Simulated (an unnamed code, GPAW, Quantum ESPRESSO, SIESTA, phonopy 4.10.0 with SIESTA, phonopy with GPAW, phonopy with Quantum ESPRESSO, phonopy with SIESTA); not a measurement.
# LiY (Pm-3m): phonons from several programs, part 3 of 3

Aim: the phonons of LiY (Pm-3m) from the forces of several programs and bases.

Quantum ESPRESSO 7.5; DFT PBE, plane waves, GBRV ultrasoft pseudopotentials (first level; the others are named where they enter).

So far. Step 9 (The two compared: Quantum ESPRESSO PBE GBRV ultrasoft …): The largest difference on the solved modes is 2.9 cm⁻¹, 0.87 % of the first level's highest frequency.

The structure was built from a prototype and need not be the compound's stable phase.

**12. From forces to phonons, SIESTA PBE DZP (own cell) (continued)**

Level of this step: DFT PBE, numerical atomic orbitals (DZP), PseudoDojo norm-conserving pseudopotentials converted to PSML (phonopy 4.10.0 with SIESTA).

Frequencies (cm⁻¹) at each irreducible wavevector; negative means imaginary. Frequencies by wavevector:

| q (fractions) | star | mode 1 | mode 2 | mode 3 | mode 4 | mode 5 | mode 6 |
| --- | --- | --- | --- | --- | --- | --- | --- |
| 0 0 0 | 1 | 0 | 0 | 0 | 316.3 | 316.3 | 316.3 |
| -0.5 0 0 | 3 | 79.93 | 79.93 | 90.96 | 275.8 | 314.3 | 314.3 |
| -0.5 -0.5 0 | 3 | 53.58 | 81.66 | 81.66 | 265.6 | 265.6 | 332.2 |
| -0.5 -0.5 -0.5 | 1 | 129.4 | 129.4 | 129.4 | 268.7 | 268.7 | 268.7 |

The highest mode goes from 335.0 cm⁻¹ in the first level to 332.2 cm⁻¹, in a cell 2.6 % larger, which alone would push it that way.

**13. The two compared: Quantum ESPRESSO PBE GBRV ultrasoft 45 (own cell) and SIESTA PBE DZP (own cell)**

Modes are paired by rank here, not by symmetry.

Numbers from this step:

| Item | Value |
| --- | --- |
| root-mean-square difference | 5.7 cm⁻¹ |
| largest difference | 11.62 cm⁻¹ |
| root-mean-square difference on the path | 4.2 cm⁻¹ |
| largest difference on the path | 11.6 cm⁻¹ |

The 12 of 21 modes that differ most. Frequencies side by side:

| q (reciprocal lattice) | mode | Quantum ESPRESSO PBE GBRV ultrasoft 45 (own cell) (cm⁻¹) | SIESTA PBE DZP (own cell) (cm⁻¹) |
| --- | --- | --- | --- |
| 0 0 0 | 4 | 321.6 | 316.3 |
| 0 0 0 | 5 | 321.6 | 316.3 |
| 0 0 0 | 6 | 321.6 | 316.3 |
| -0.5 0 0 | 3 | 87.33 | 90.96 |
| -0.5 -0.5 0 | 1 | 61.57 | 53.58 |
| -0.5 -0.5 0 | 2 | 76.96 | 81.66 |
| -0.5 -0.5 0 | 3 | 76.96 | 81.66 |
| -0.5 -0.5 0 | 4 | 262.1 | 265.6 |
| -0.5 -0.5 0 | 5 | 262.1 | 265.6 |
| -0.5 -0.5 -0.5 | 4 | 257.1 | 268.7 |
| -0.5 -0.5 -0.5 | 5 | 257.1 | 268.7 |
| -0.5 -0.5 -0.5 | 6 | 257.1 | 268.7 |

Lines: Quantum ESPRESSO PBE GBRV ultrasoft 45 (own cell). The phonon branches at the labelled points (cm⁻¹):

| point | branch 1 | branch 2 | branch 3 | branch 4 | branch 5 | branch 6 |
| --- | --- | --- | --- | --- | --- | --- |
| Γ | 0 | 0 | 0 | 322 | 322 | 322 |
| halfway | 56 | 57 | 57 | 299 | 318 | 318 |
| X | 82 | 82 | 87 | 273 | 314 | 314 |
| halfway | 72 | 80 | 85 | 267 | 289 | 325 |
| M | 62 | 77 | 77 | 262 | 262 | 335 |
| halfway | 50 | 66 | 86 | 290 | 298 | 322 |
| Γ | 0 | 0 | 0 | 322 | 322 | 322 |
| halfway | 77 | 77 | 93 | 291 | 296 | 296 |
| R | 132 | 132 | 132 | 257 | 257 | 257 |
| halfway | 87 | 97 | 98 | 263 | 292 | 295 |
| X | 82 | 82 | 87 | 273 | 314 | 314 |
| R | 132 | 132 | 132 | 257 | 257 | 257 |
| halfway | 103 | 107 | 107 | 260 | 260 | 299 |
| M | 62 | 77 | 77 | 262 | 262 | 335 |

The same for SIESTA PBE DZP (own cell):

| point | branch 1 | branch 2 | branch 3 | branch 4 | branch 5 | branch 6 |
| --- | --- | --- | --- | --- | --- | --- |
| Γ | 0 | 0 | 0 | 316 | 316 | 316 |
| X | 80 | 80 | 91 | 276 | 314 | 314 |
| M | 54 | 82 | 82 | 266 | 266 | 332 |
| Γ | 0 | 0 | 0 | 316 | 316 | 316 |
| R | 129 | 129 | 129 | 269 | 269 | 269 |
| X | 80 | 80 | 91 | 276 | 314 | 314 |
| R | 129 | 129 | 129 | 269 | 269 | 269 |
| M | 54 | 82 | 82 | 266 | 266 | 332 |

The first set of phonon branches as a text plot (rows in cm⁻¹):

```
    328 |**        **********    **                            **
    314 |**********          ***** ****                ***    *
    300 |   *     **         **       ***           ***      *
    286 |    **     *      **           **         **       *
    272 |      ********  ***              **     **  ***** *
    258 |            *****                  *********     *******
    244 |
    230 |
    216 |
    202 |
    188 |
    174 |
    161 |
    147 |
    133 |                                    ****         *
    119 |                                  **   ***        **
    105 |                                 *       ***       **
     91 |      *****      ***          ***         *******    *
     77 |     ************   *        * *            *****     **
     63 |   **       **********      * *                       **
     49 |                    ***    * *
     35 |  *                  ***    *
     21 | *                    *** **
      7 |*                       ***
         Γ      X      M          Γ            R         R      M
```

Differences on the mesh leave out the acoustic modes at Γ and count each listed wavevector once.

The largest difference on the solved modes is 11.6 cm⁻¹, 3.5 % of the first level's highest frequency, between 257 and 269 cm⁻¹ as paired by rank.

**14. All levels side by side**

Results are set side by side.

No LO-TO term in any row. Ladder, by row:

| level | volume (Å³/atom) | highest (cm⁻¹) | mean of the real modes (cm⁻¹) | deepest imaginary point, path included (cm⁻¹; 0: none) | zero-point energy (eV/cell) | supercell |
| --- | --- | --- | --- | --- | --- | --- |
| Quantum ESPRESSO PBE GBRV ultrasoft 45 (own cell) | 25.82 | 335 | 186.7 | 0 | 0.06943 | 2x2x2 |
| GPAW PBE 650 (own cell) | 25.9 | 335.3 | 187 | 0 | 0.06954 | 2x2x2 |
| SIESTA PBE DZP (own cell) | 26.5 | 332.2 | 187.5 | 0 | 0.06973 | 2x2x2 |

The highest mode spans 332.2 to 335.3 cm⁻¹ over the rows.

**15. Summary of results**

| Quantity | Value |
| --- | --- |
| space group after relaxation | Pm-3m |
| highest optical zone-centre mode (no LO-TO term) (first level) | 321.6 cm⁻¹ |
| lowest mode on the q mesh (acoustic ones at the zone centre apart) (first level) | 61.6 cm⁻¹ |
| zero-point energy per atom (first level) | 34.7 meV |
| heat capacity at 300 K (first level) | 22.9 J/(mol atoms K) |
| highest frequency, Quantum ESPRESSO PBE GBRV ultrasoft 45 (own cell) | 335 cm⁻¹ |
| highest frequency, GPAW PBE 650 (own cell) | 335.3 cm⁻¹ |
| highest frequency, SIESTA PBE DZP (own cell) | 332.2 cm⁻¹ |

What this shows: Each in its own relaxed cell, GPAW PBE 650 misses Quantum ESPRESSO PBE GBRV ultrasoft 45 by 0.25 %, and SIESTA PBE DZP, the farthest, misses it by 1.7 % of its highest frequency (root mean square). With Quantum ESPRESSO PBE, LiY is stable on the wavevectors solved, and its spectrum reaches 335 cm⁻¹. GPAW PBE 650 (own cell) and SIESTA PBE DZP (own cell) stand 1.6 % apart by the same measure. Where modes are paired by rank, a crossing of modes can hide larger changes than these shares show. These are harmonic frequencies at zero temperature: anharmonic shifts and linewidths and thermal expansion are left out. In a metal the frequencies hang on the k mesh and the smearing, most of all near Kohn anomalies. The q mesh stands for a supercell only 7.4 Å across, so branches between the solved wavevectors are rough. The structure is a hypothetical one, built on a prototype. The electrons are smeared by 0.1 eV in the forces, which acts like an electron temperature; in a metal or semimetal, modes can move by several per cent with it and with the k mesh.

Measured cost of this study's runs, whether or not they are used above (PBE, LiY), on shared hosts:

| program | run | atoms | k-mesh | cutoff | basis | supercell | hardware | wall time |
| --- | --- | --- | --- | --- | --- | --- | --- | --- |
| unnamed code | SCF | 2 | 6×6×6 | 420 eV | – | – | 4 threads of Intel Xeon at 2.50GHz (Skylake/Cascade Lake) | 2.5 s |

[Host names and launcher messages were left out of these logs when they were recorded.]

[Logs are printed without paths, hosts, clocks, repeated set-up lines and the standing remarks that a program may print on its own settings, such as how far it seeks lower states.]

[Hosts, paths, dates, database ids (printed as entryN), source tags and the programs' standing remarks are cut or masked in the printed files.]
